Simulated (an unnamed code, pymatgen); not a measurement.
## Indexing a powder pattern

The list is the powder pattern of one crystalline phase, taken with Co Kα (mean) X-rays, λ = 1.79026 Å. It contains Br and Zn. Its calculated density is 5.47 g/cm³.

Calculated pattern (pymatgen): kinematic powder X-ray diffraction, neutral independent atoms without anomalous dispersion, Lorentz-polarisation factor of an unpolarised beam without monochromator, isotropic B of 0.65 Å² (Br) and 0.79 Å² (Zn). Listed are lines of intensity 0.5 or more between 10° and 80°.

| 2θ (°) | I |
| --- | --- |
| 35.940 | 42.1 |
| 43.084 | 100.0 |
| 56.228 | 21.9 |
| 68.560 | 22.9 |
| 69.536 | 21.9 |
| 76.200 | 4.1 |

Find the lattice, the cell and the symmetry.

The lines index on tetragonal axes, where 1/d² = (h² + k²)/a² + l²/c². Least squares over the listed lines gives 1/a² = 0.069283 and 1/c² = 0.007425 Å⁻².

```
2θ (°)  1/d² obs  hkl  1/d² calc
35.940   0.11879  004    0.11879
43.084   0.16826  112    0.16826
56.228   0.27713  200    0.27713
68.560   0.39592  204    0.39593
69.536   0.40585  116    0.40585
76.200   0.47517  008    0.47517
```

Cell: a = 3.7991 Å, c = 11.6055 Å; volume 167.5 Å³.

A caution: the listed lines alone also index on a primitive cell 4 times smaller. The lines that need the cell above are too weak to be listed or lie outside the range, so it follows only from the chemistry or from better data.

In the true cell: All indices obey h+k+l=2n, so the lattice is body-centred (I). The space group sets no further condition on zones or rows. Absences alone leave I4, I-4, I4/m, I422, I4mm, I-4m2, I-42m and I4/mmm; intensities must choose among them. The listed lines don't settle it: they also obey conditions that the true group lacks (for one, 0kl: l=2n; hk0: k=2n; hhl: 2h+l=4n), since the lines that break them are weak, overlapped or out of range. Groups such as I4_1/acd, I4_1cd, I4_1/amd, I4_1md, I-42d, I4cm, I-4c2 and I4/mcm, each with conditions of its own, can't be excluded from this list.

The cell's mass is ρV/1.6605 = 552 u, which 2 × Zn3Br (276.13 u each) matches.

The structure behind the pattern is Zn3Br in I4/mmm (no. 139):

| site | atom | x | y | z |
| --- | --- | --- | --- | --- |
| 2a | Br | 0 | 0 | 0 |
| 2b | Zn | 1/2 | 1/2 | 0 |
| 4d | Zn | 1/2 | 0 | 1/4 |

A made-up structure: cell and coordinates come from a r2SCAN relaxation of a made-up starting structure.

Run times and hardware (Zn3Br), all on 4 threads of AMD EPYC 7B13 (Zen 3), shared host:

| program | run | level | atoms | k-mesh | cutoff | wall time |
| --- | --- | --- | --- | --- | --- | --- |
| pymatgen | X-ray powder pattern | – | – | – | – | 1.5 s |
| unnamed code | cell relaxation | r2SCAN | 4 | 8×8×8 | 500 eV | 58 s |

[Logs are printed without paths, hosts, clocks, repeated set-up lines and the standing remarks that a program may print on its own settings, such as how far it seeks lower states.]

[A formula made up here can match a known compound.]
